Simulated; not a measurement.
# Liquid aqueous ZnCl2 at 298 K (333 atoms): cheaper and dearer calculations compared, part 3 of 3

Aim: see how far forces, energy, pressure and gap of liquid aqueous ZnCl2 at 298 K (333 atoms) move when the settings change, and what each change costs. A setting counts as converged where the r.m.s. difference of forces stays under 1 % of the r.m.s. force.

Kohn-Sham DFT, PBE, PAW (set soft_2), plane waves.

The cell: 109 O, 218 H, 2 Zn and 4 Cl. The network of contacts between molecules at the start is that of the classical potential that made the cell. The functional has no dispersion term. The density was typed from a rule of thumb and may lie off the real one at this temperature. Only the Γ point is sampled in the main run, in a cell whose shortest periodic width is 15 Å.

So far. Step 8 (Cutoff 500 eV): Forces differ from the reference by 5.8 meV/Å r.m.s., 1.0 % of their size, over a tolerance of 1 %; the energy by -3.8 meV/atom and the pressure by -0.037 GPa. This is the tighter run, so the reference isn't converged in this setting (nor is this run shown to be). Step 9 (Functional r2SCAN (500 eV)): Forces differ from the reference by 261 meV/Å r.m.s., 45 % of their size; the pressure by -2.3 GPa and the gap by +0.52 eV.

### 10. Functional PBE0

PBE0 mixes in a quarter of exact exchange at all ranges.

This step: Kohn-Sham DFT, PBE0, PAW (set soft_2), plane waves.

Contents of input.yaml:

```yaml
crystal:
  lattice:
    - [14.93349, 0.0, 0.0]
    - [0.0, 14.93349, 0.0]
    - [0.0, 0.0, 14.93349]
  atoms:
    [... the 333 atom lines of step 2 ...]
kpoints:
  mp_grid: { grid: [1, 1, 1] }
hamiltonian:
  xc: pbe0
scf:
  occupations: { method: fixed }
output:
  forces: true
  stress: true
  populations: true
  dos:
    method: { smearing: { sigma: 0.08 } }
    de: 0.1
    projected: { site_lists: { Cl: [Cl], H: [H], O: [O], Zn: [Zn] } }
  eigenvalues: true
```

Launch:

```sh
> dft run input.yaml --threads 16 --pin off --max-ram 31232MiB --backend cpu --events-out ev --progress --plain --runs-dir out
```

Numbers of over 12 decimals in the logs are rounded to 6 here.

What it wrote:

```text
Warning: output.stress: scf.convergence.dr2_threshold = 1e-7 eV (the SCF's general default) is looser than the 1.6e-9 eV advised for a printed stress (1e-10 eV for each atom of the cell: 333, of which 16 are counted). What an SCF threshold leaves in a stress goes as its square root, and in the free energy as the threshold itself, and one threshold admits the most on a small cell: [...]
Warning: output.stress: scf.exx.energy_threshold = 1e-6 eV is looser than the 1.6e-7 eV advised for a stress under a hybrid functional (1e-8 eV for each atom of the cell: 333, of which 16 are counted). Every SCF of the exchange loop can meet its threshold on dr2 while the loop round them stops early: [...]
[...]
davidson cushion auto → on  (no smearing: the cushion is to keep the highest requested band from converging to the state above it; pin scf.eigensolver.cushion to override)
Crystal: 333 atoms, lattice volume = 3330.305 Å³
Basis set: ecut = 420 eV, 65117 PW (Γ), exchange–correlation on 200×200×200 points (8 copies of the dense FFT grid, shifted against one another)
Bands: 795, of which v1, the nominal top of the filled ones, is band 462 counted from 1 (461 counted from 0)
Symmetry: 1 space group operations
[...]
k-points: 1
[...]
SCF iter   1: F=—  HF=-76315.749522 eV  |F-HF|=—  |Δ(HF+E_count)|=         —  Δρ=2.94e-3  dr2=4.45e-1  ethr=1.77e-3  ⟨swp⟩=9.0  Hψ=4468  notcnv=0
[...]
SCF iter   5: F=-76315.484249 eV  HF=-76315.484423 eV  |F-HF|=1.75e-4  |Δ(HF+E_count)|=   1.85e-3  Δρ=1.19e-4  dr2=2.59e-4  ethr=2.72e-7  ⟨swp⟩=4.0  Hψ=2214  notcnv=0
SCF 1 stopped early in 5 iterations: F = -76315.484249 eV  dr2 = 2.59e-4
[...]
Frozen-core exchange: fock
SCF iter   1: F=—  HF=-76311.957614 eV  |F-HF|=—  |Δ(HF+E_count)|=         —  Δρ=5.94e-3  dr2=7.67e-1  ethr=2.80e-7  ⟨swp⟩=11.0  Hψ=4922  notcnv=0
[...]
iter 6 solved again at ethr=8.30e-9 eV; its pass at ethr=1.65e-7 eV (dr2=7.67e-5 eV) is discarded
SCF iter   6: F=-76312.098807 eV  HF=-76312.098866 eV  |F-HF|=5.85e-5  |Δ(HF+E_count)|=   4.86e-4  Δρ=6.13e-5  dr2=8.95e-5  ethr=8.30e-9  ⟨swp⟩=3.0  Hψ=3928  notcnv=0
SCF 2 stopped early in 6 iterations: F = -76312.098807 eV  dr2 = 8.95e-5
  Residual-converged pass: ⟨swp⟩=3.0  Hψ=1867  notcnv=0  max |occ|·‖R‖ = 4.5e-6 eV (tolerance 6.7e-6 eV)  dr2=9.09e-5  dr2_onsite=1.19e-5  max |Δocc| = 0.0e0
[...]
hybrid outer 1: dexx = +3.972e-1 eV, tail = 5.31e-4 eV
Frozen-core exchange: fock
SCF iter   1: F=—  HF=-76312.096182 eV  |F-HF|=—  |Δ(HF+E_count)|=         —  Δρ=3.31e-5  dr2=1.16e-5  ethr=2.87e-7  ⟨swp⟩=7.0  Hψ=1954  notcnv=0
[...]
SCF iter   5: F=—  HF=-76312.096194 eV  |F-HF|=—  |Δ(HF+E_count)|=   1.66e-8  Δρ=1.13e-6  dr2=3.56e-8  ethr=1.40e-11 (applied; sched 9.45e-12)  ⟨swp⟩=4.0  Hψ=2456  notcnv=0
SCF iter   6: F=-76312.096194 eV  HF=-76312.096194 eV  |F-HF|=2.76e-10  |Δ(HF+E_count)|=   1.27e-8  Δρ=1.46e-7  dr2=1.27e-9  ethr=1.01e-11 (applied; sched 3.47e-12)  ⟨swp⟩=3.0  Hψ=1763  notcnv=0
SCF 3 converged in 6 iterations: F = -76312.096194 eV  dr2 = 1.27e-9
[...]
hybrid outer 2: dexx = +1.070e-5 eV, tail = 6.45e-8 eV, Δε = 2.03e-3 eV (about 2.60e-5 eV left of the loop's levels), ΔF = 3.11e-3 eV/Å (tail 1.89e-4)
hybrid SCF converged: 2 outer / 12 inner (+5 warm-up), last move |dexx| = 1.07e-5 eV, tail = 6.45e-8 eV
[...]
Free energy (F): -76312.096195 eV
Frozen-core exchange: fock
[...]
Internal energy: -76312.096195 eV  (E = F + TS)
E sigma→0 (E₀):  -76312.096195 eV
Fermi energy:    -3.506575 eV
[...]
Σ components = -76312.096195   (vs F -76312.096195, Δ=-2.91e-11)
--- Forces (eV/Å), atoms counted from 1 ---
  atom   1  O     -1.11117906     0.15445885     0.58904245
  atom   2  H      1.45605459     0.66445026     0.12946981
  atom   3  H     -0.28817135    -1.14579966    -0.45989714
  atom   4  O     -0.08764829     0.21794878    -1.60334722
[...]
atom 333  Cl    -0.09860479    -1.20477859     0.18970949
  max |Σ_I F_I| component: 3.83e-4 eV/Å
--- Stress (GPa, compression-positive) ---
       -3.431469      -0.020367       0.117333
       -0.020367      -3.723516      -0.330856
        0.117333      -0.330856      -3.281406
  P = ⅓ Tr σ = -3.4788 GPa (-34.788 kbar)
--- Band table (eV) ---
[...]
--- Löwdin populations: 333 sites ---
  site symbol       q [e]
     0      O      6.6813
     1      H      0.5860
     2      H      0.6045
[...]
332     Cl      7.4674
  spilling = 0.010569 (of n_electrons = 924.000000)
```

Elapsed: 16 min, on 16 threads of Arm Neoverse V1, shared host; peak memory 18 GiB.

The program notes that the exchange threshold is loose for the stress and the SCF threshold is loose for the stress.

Forces differ from the reference by 352 meV/Å r.m.s., 61 % of their size; the pressure by -2.3 GPa and the gap by +2.8 eV. It took 16 min and 17 cycles; the reference's time can't be set against it, since the two runs asked for unlike analyses.

### 11. Cost against change

Each row is set against the plane-wave reference (Kohn-Sham DFT, PBE, PAW (set soft_2), plane waves; r.m.s. force component 0.578 eV/Å). Energies are set beside the reference only for runs with its functional, potentials and electron count. The program adds a Pulay correction for the finite basis to its stress, so pressure follows the cutoff otherwise than in a code without one. Times are for 16 threads of Arm Neoverse V1, shared host. The reference's time includes ELF and grids, which some other runs skip.

```
                       run  Δ force, r.m.s. (meV/Å)  share of r.m.s. force (%)  Δ energy (meV/atom)  Δ pressure (GPa)  Δ gap (eV)  cycles     time  host memory (GiB)
                 reference                        -                          -                    -                 -           -       9     58 s                6.3
functional r2SCAN (500 eV)                      261                       45.2                    -             -2.33        0.52      10  1.7 min                 13
          spin polarised §                    0.009                     0.0015                    0                 0      1.0e-4      13     73 s                7.2
              k-mesh 2×2×2                    0.157                     0.0272              -0.0172           -4.0e-4     -3.0e-4       9  9.2 min                 25
         dispersion D3(BJ)                     3.44                      0.595                    -            -0.644           0       9     57 s                6.3
     support functions low                     12.7                       2.20                -5.81           -0.0831     -0.0011      13  1.8 min                7.1
             cutoff 500 eV                     5.80                       1.00                -3.82           -0.0375      0.0027       9     68 s                8.0
functional r2SCAN (500 eV)                      261                       45.2                    -             -2.33        0.52      10  1.7 min                 13
           functional PBE0                      352                       60.9                    -             -2.32        2.80      17   16 min                 18
```

§ No starting moments were typed, so this run doesn't test for magnetism.

### 12. What the reference run shows

With the settings judged, the reference run is read for its physics.

Neighbours are counted within 1.21 Å (H-O), 2.48 Å (O-Zn).

Length of the force by element and coordination:

```
element  coordination  atoms  mean length of the force (eV/Å)  spread  least  most
     Cl           all      4                            0.608   0.340  0.403  1.20
      H           all    218                            0.916   0.299  0.122  1.79
      O           all    109                            0.842   0.639  0.180  3.64
      O             2     97                            0.657   0.300  0.180  2.11
      O             3     12                             2.34   0.686   1.37  3.64
     Zn           all      2                             1.90   0.353   1.55  2.26
```

Löwdin charges by element and coordination (they lack the spilled electrons, 0.029 e an atom on average):

```
element  coordination  atoms  mean charge (e)  spread   least    most
     Cl           all      4           -0.486  0.0433  -0.548  -0.429
      H           all    218            0.387  0.0132   0.345   0.418
      O           all    109           -0.696  0.0307  -0.763  -0.628
      O             2     97           -0.690  0.0269  -0.743  -0.628
      O             3     12           -0.744  0.0099  -0.763  -0.728
     Zn           all      2             1.56   0.003    1.55    1.56
```

States in the cell by windows of 1 eV, zero at the Fermi level; the larger projections on atomic orbitals stand beside the total:

```csv
from (eV),to (eV),total,O p,H s
-14,-13,3.7,0.0,0.2
-13,-10,0.0,0.0,0.0
-10,-9,2.3,1.6,0.7
-9,-8,31.8,21.5,9.4
-8,-7,118.4,81.5,34.3
-7,-6,69.1,48.2,19.0
-6,-5,17.4,11.5,1.6
-5,-4,70.1,54.3,6.6
-4,-3,88.8,67.6,5.3
-3,-2,100.1,79.0,2.2
-2,-1,145.7,132.8,0.9
-1,0,53.5,48.2,0.3
0,1,0.7,0.4,0.0
1,3,0.0,0.0,0.0
3,4,2.0,0.1,1.3
4,5,12.1,0.9,7.4
```

With fixed occupations the program's Fermi level is the highest filled level; weight inside the gap is the broadening of levels at its edges.

Between -22 and -14 eV lie 222 more states.

The levels nearest the highest filled one (over half full), pooled over k-points and spins:

```csv
level less the highest filled one (eV),occupation
-0.389,2
-0.379,2
-0.301,2
-0.255,2
-0.179,2
0,2
3.55,0
4.39,0
4.49,0
4.54,0
4.62,0
4.74,0
```

ELF in the ab plane at fractional z = 0.216, with atoms of O and H and Zn within 0.2 Å of it. It is the smooth field of the valence electrons, not physical close to the nuclei.

Ten even steps from '0' (0.00 × 1e-1) to '9' (9.43 × 1e-1), each cell a mean:
```
0011002334530000000000001110000001222210000
0001048977884000000000000000000000111000000
0000036778872024310000000000000000002331100
0000001234420289854210000000000000147886541
0000110000000268887510000000000001468758873
0014676531000125664233110000000000357888741
0025888764100011212697530011221000024775210
0013566653100000001466641476664200000110000
0000244321000000000124411797787410000000000
1234310000000001000000000367885100000000000
2555431000000011003431110012234322100000000
2453100000000000003442110000499877520001232
6210000000000000000111110000368789720025788
8510000023431000000000000000147887410058867
8610000368986200000000000000245311000026878
4211102686687400000121100012589830000111124
0122101577788401100123320058865862001221000
0000000123332136520024541069877731111110000
0000000000000378740123320013222110001000000
0010000000000124530000000000011210002576541
0111000000012210000002466521445531027857995
0000000000147752100047877961344431016877662
0000000000013444310058877983011100002454210
0000000000000123200012356652000000000000000
```
Columns run along a (14.9 Å), rows up along b (14.9 Å). Atoms in or near the plane, at fractional coordinates: O at (0.88, 0.12), H at (0.95, 0.13), O at (0.69, 0.29), H at (0.63, 0.27), H at (0.69, 0.36), O at (0.88, 0.79), H at (0.15, 0.92), H at (0.35, 0.84), O at (0.23, 0.34), O at (0.95, 0.42), H at (0.69, 0.52), Zn at (0.79, 0.21).

Valence density in the ab plane at fractional z = 0.216, with atoms of O and H and Zn within 0.2 Å of it. It is the smooth field of the valence electrons, not physical close to the nuclei.

Ten steps, logarithmic in the rise over the least value, from '0' (0 e/Å³) to '9' (22 e/Å³), each cell a mean:
```
0111111122211111000000111110000000011110000
1111113445421111100000000000000000011111000
0001112344421111111100000000000000011111100
0000011112111124432110000000000000112443211
1010111111101124542111000000000000124676311
0111233211101112222111110000000001113554211
0112455321100011111233211111111100111222111
0011233211100000011223221233321110001111100
0111111110000000011112111356642110000000000
1111111100000001111111111134432110000000000
1121111000000001111111111111122211110000001
1221110000000001111111110101134543111011111
2111000001010000011111110001124664211112344
4211000111111100000000000001113442111113676
3211011124532110000000000001122211101112454
1111111246753110000111110111245321111111112
1111111234543111111111111113467631111111111
0111111111111112111111111113455434432111100
0101010101010113220111010102020328963120101
1111010101010111111111010101011236753343211
1111110000011111110111122211122322223676432
1111100000011211110112456421122211113565321
0011000000111111111113456421111111111222111
0011100011111111110111122211100001111111100
```
Columns run along a (14.9 Å), rows up along b (14.9 Å). Atoms in or near the plane, at fractional coordinates: O at (0.88, 0.12), H at (0.95, 0.13), O at (0.69, 0.29), H at (0.63, 0.27), H at (0.69, 0.36), O at (0.88, 0.79), H at (0.15, 0.92), H at (0.35, 0.84), O at (0.23, 0.34), O at (0.95, 0.42), H at (0.69, 0.52), Zn at (0.79, 0.21).

Mean Löwdin charges: Cl -0.49, H +0.39, O -0.70, Zn +1.56 e (they miss 1.1 % of the electrons, so they add up to more than the cell's charge). The largest share in the top eV of filled states is O p (90 % of the projected weight), and in the lowest eV of empty states H s (69 % of the projected weight).

### 13. Local order

Bonds and neighbours are counted at the geometry of the runs.

Density 1.11 g/cm³, 10.00 Å³ an atom.

Pair distribution functions g(r), in bins of 0.2 Å:

| r (Å) | total | H-H | H-O | H-Cl | H-Zn | O-O | O-Cl |
| --- | --- | --- | --- | --- | --- | --- | --- |
| 0.90 | 2.81 | 0.00 | 6.55 | 0.00 | 0.00 | 0.00 | 0.00 |
| 1.10 | 2.41 | 0.00 | 5.65 | 0.00 | 0.00 | 0.00 | 0.00 |
| 1.30 | 0.00 | 0.00 | 0.00 | 0.00 | 0.00 | 0.00 | 0.00 |
| 1.50 | 0.03 | 0.00 | 0.07 | 0.00 | 0.00 | 0.00 | 0.00 |
| 1.70 | 1.47 | 2.40 | 1.03 | 0.00 | 0.00 | 0.00 | 0.00 |
| 1.90 | 0.68 | 0.31 | 1.14 | 0.82 | 0.00 | 0.00 | 0.00 |
| 2.10 | 0.60 | 0.77 | 0.41 | 4.12 | 0.00 | 0.00 | 0.00 |
| 2.30 | 0.59 | 1.11 | 0.16 | 2.60 | 0.00 | 0.00 | 0.00 |
| 2.50 | 0.72 | 1.28 | 0.24 | 0.51 | 4.24 | 0.24 | 0.00 |
| 2.70 | 0.91 | 0.94 | 0.41 | 0.44 | 5.03 | 2.62 | 0.00 |
| 2.90 | 0.90 | 0.72 | 0.80 | 0.18 | 1.14 | 2.15 | 1.05 |
| 3.10 | 1.08 | 0.80 | 1.39 | 0.32 | 0.00 | 0.92 | 4.10 |
| 3.30 | 1.13 | 0.86 | 1.50 | 0.43 | 0.00 | 0.89 | 1.97 |
| 3.50 | 1.29 | 1.05 | 1.65 | 2.12 | 0.00 | 0.86 | 1.26 |
| 3.70 | 1.06 | 1.19 | 0.96 | 1.55 | 0.21 | 0.95 | 0.45 |
| 3.90 | 1.15 | 1.23 | 1.09 | 1.41 | 0.00 | 1.13 | 0.58 |
| 4.10 | 1.04 | 1.11 | 0.99 | 0.81 | 0.92 | 0.94 | 0.89 |
| 4.30 | 0.98 | 1.01 | 0.94 | 0.65 | 0.81 | 1.08 | 0.48 |
| 4.50 | 1.05 | 1.09 | 0.98 | 0.83 | 1.37 | 1.15 | 1.79 |
| 4.70 | 0.95 | 0.92 | 0.97 | 0.89 | 1.93 | 0.99 | 0.83 |
| 4.90 | 0.96 | 0.98 | 0.91 | 1.07 | 1.40 | 1.03 | 1.25 |
| 5.10 | 0.97 | 0.99 | 0.96 | 1.18 | 1.65 | 0.90 | 0.81 |
| 5.30 | 0.92 | 0.92 | 0.94 | 0.97 | 0.86 | 0.89 | 1.19 |
| 5.50 | 0.97 | 1.01 | 0.96 | 1.00 | 0.79 | 0.89 | 1.01 |
| 5.70 | 1.01 | 0.96 | 1.08 | 0.80 | 0.93 | 0.92 | 1.03 |
| 5.90 | 1.00 | 0.98 | 1.03 | 1.09 | 0.69 | 1.01 | 1.14 |
| 6.10 | 0.95 | 0.94 | 0.95 | 1.10 | 0.58 | 0.95 | 0.82 |
| 6.30 | 1.00 | 1.00 | 1.01 | 0.88 | 0.84 | 1.01 | 1.07 |

Bonds by pair of elements; cutoffs follow the first minimum of g(r), held within bounds set by covalent radii, and pairs that aren't listed don't count as bonded:

```csv
pair A-B,cutoff (Å),bonds,mean length (Å),spread (Å),shortest (Å),B about A,A about B
H-O,1.21,218,1,0,1,1,2
O-Zn,2.48,12,1.97,0.069,1.87,0.11,6
```

How many atoms have how many bonded neighbours:

```csv
element,mean,0,1,2,3,6
Cl,0,4,0,0,0,0
H,1,0,218,0,0,0
O,2.11,0,0,97,12,0
Zn,6,0,0,0,0,2
```

Bond angles, per cent of each kind in bins of 5°:

```csv
angle (°),H-O-H,O-Zn-O,H-O-Zn
80–85,0.0,3.3,0.0
85–90,0.0,36.7,0.0
90–95,0.0,30.0,0.0
95–100,0.0,10.0,0.0
100–105,0.0,0.0,0.0
105–110,100.0,0.0,0.0
110–115,0.0,0.0,8.3
115–120,0.0,0.0,29.2
120–125,0.0,0.0,16.7
125–130,0.0,0.0,20.8
130–135,0.0,0.0,16.7
135–140,0.0,0.0,8.3
140–145,0.0,0.0,0.0
145–150,0.0,0.0,0.0
150–155,0.0,0.0,0.0
155–160,0.0,0.0,0.0
160–165,0.0,0.0,0.0
165–170,0.0,3.3,0.0
170–175,0.0,6.7,0.0
175–180,0.0,10.0,0.0
```

Bond angles (no mean is given where the spread exceeds 20°):

```
 angle  count  mean (°)  spread (°)
 H-O-H    109       110           0
O-Zn-O     30         -           -
H-O-Zn     24       124         7.1
```

Hydrogen bonds between water molecules (O–O under 3.5 Å, H–O···O angle under 30°):

| hydrogen bonds to other water | molecules |
| --- | --- |
| 0 | 0 |
| 1 | 8 |
| 2 | 13 |
| 3 | 40 |
| 4 | 44 |
| 5 | 4 |

First shells of the ions:

| ion | count | shell | mean number |
| --- | --- | --- | --- |
| Zn | 2 | water O within 2.8 A | 6 |
| Cl | 4 | H within 2.9 A | 7 |

Bond length by coordination (bonds to H left out):

```csv
element,coordination,atoms,mean bond length (Å)
O,3,12,1.97
```

By these cutoffs all H atoms have 1, 89 % of O atoms have 2 and all Zn atoms have 6 bonded neighbours. The 109 water molecules hold 3.21 hydrogen bonds each to other water on average, with a mean O–O distance of 2.86 Å. Ion shells in this frame: Zn 6.0 (water O within 2.8 Å), Cl 7.0 (H within 2.9 Å).

A closer look about O118, which bears the longest force: 8 atoms, nearest first, numbered in the order of the input, with positions taken from that point.

| atom | x | y | z | distance (Å) | bonds | Löwdin charge (e) | Fx | Fy | Fz (eV/Å) |
| --- | --- | --- | --- | --- | --- | --- | --- | --- | --- |
| O118 | 0.00 | 0.00 | 0.00 | 0.00 | 3 | -0.74 | -2.20 | -2.14 | 1.96 |
| H120 | -0.90 | -0.23 | -0.36 | 1.00 | 1 | 0.39 | 0.49 | -0.42 | 0.16 |
| H119 | 0.36 | -0.77 | 0.53 | 1.00 | 1 | 0.36 | -0.55 | 0.65 | -0.73 |
| Zn329 | 1.09 | 1.20 | -0.94 | 1.87 | 6 | 1.56 | 1.75 | 1.36 | -0.40 |
| H36 | 2.40 | -0.83 | -0.27 | 2.55 | 1 | 0.35 | 0.45 | 0.70 | -0.67 |
| H65 | -1.21 | 2.13 | -0.72 | 2.55 | 1 | 0.40 | 0.86 | 0.70 | -0.21 |
| O259 | 0.54 | 0.25 | -2.54 | 2.60 | 3 | -0.74 | -1.22 | -1.23 | -2.25 |
| O64 | -0.29 | 2.48 | -0.87 | 2.64 | 3 | -0.74 | -3.04 | 1.22 | 0.22 |

The column of bonds counts only the pairs H-O within 1.21 Å, O-Zn within 2.48 Å; other neighbours, such as metal atoms beside each other in a compound, aren't counted, and periodic images can show an atom twice.

### 14. What came out

* free energy per atom: -229.1756 eV/atom
* pressure: -1.162 GPa
* r.m.s. force component: 0.578 eV/Å
* gap (highest filled to lowest empty level): 3.552 eV
* wall time of the 9 DFT runs: 35 min

Tightening the reference moves its forces by 1.0 % with a cutoff of 500 eV and 0.027 % with the k-mesh 2×2×2, so it isn't converged in the basis. Of the other numerical variants, support functions low (2.2 %) lies over 1 %. Among the changes of functional, dispersion, potentials or spin set against this reference that can be judged, functional PBE0 moves the forces most, by 352 meV/Å r.m.s. (61 %). Left aside here: spin polarised (0.009 meV/Å). At 333 atoms the run with support functions low takes roughly 1.9 times the time of plane waves (whose run also made extra analyses, so the like-for-like ratio is larger), in 13 SCF cycles against 9. Differences between support functions and plane waves include what basis error the plane-wave run still has. The gap changes by +2.80 eV with PBE0.

The highest filled and lowest empty levels differ by 3.55 eV (at Γ alone); a semilocal functional tends to put such gaps too low. In a disordered cell it changes from sample to sample and from frame to frame. With the cutoffs above, all H atoms have 1, 89 % of O atoms have 2 and all Zn atoms have 6 bonded neighbours. The 109 water molecules hold 3.21 hydrogen bonds each to other water on average, with a mean O–O distance of 2.86 Å.

Caveats: In the spin-polarised runs the search for a state of lower energy was switched off. The force components of 0.58 eV/Å r.m.s. reflect the temperature of the frame as well as the gap between the generating potential and DFT, above all in bond lengths inside molecules. The pressure of a single frame lacks the kinetic term.

[Logs are printed without paths, hosts, clocks, repeated set-up lines and the standing remarks that a program may print on its own settings, such as how far it seeks lower states.]

[Hosts, paths, dates, database ids (printed as entryN), source tags and the programs' standing remarks are cut or masked in the printed files.]
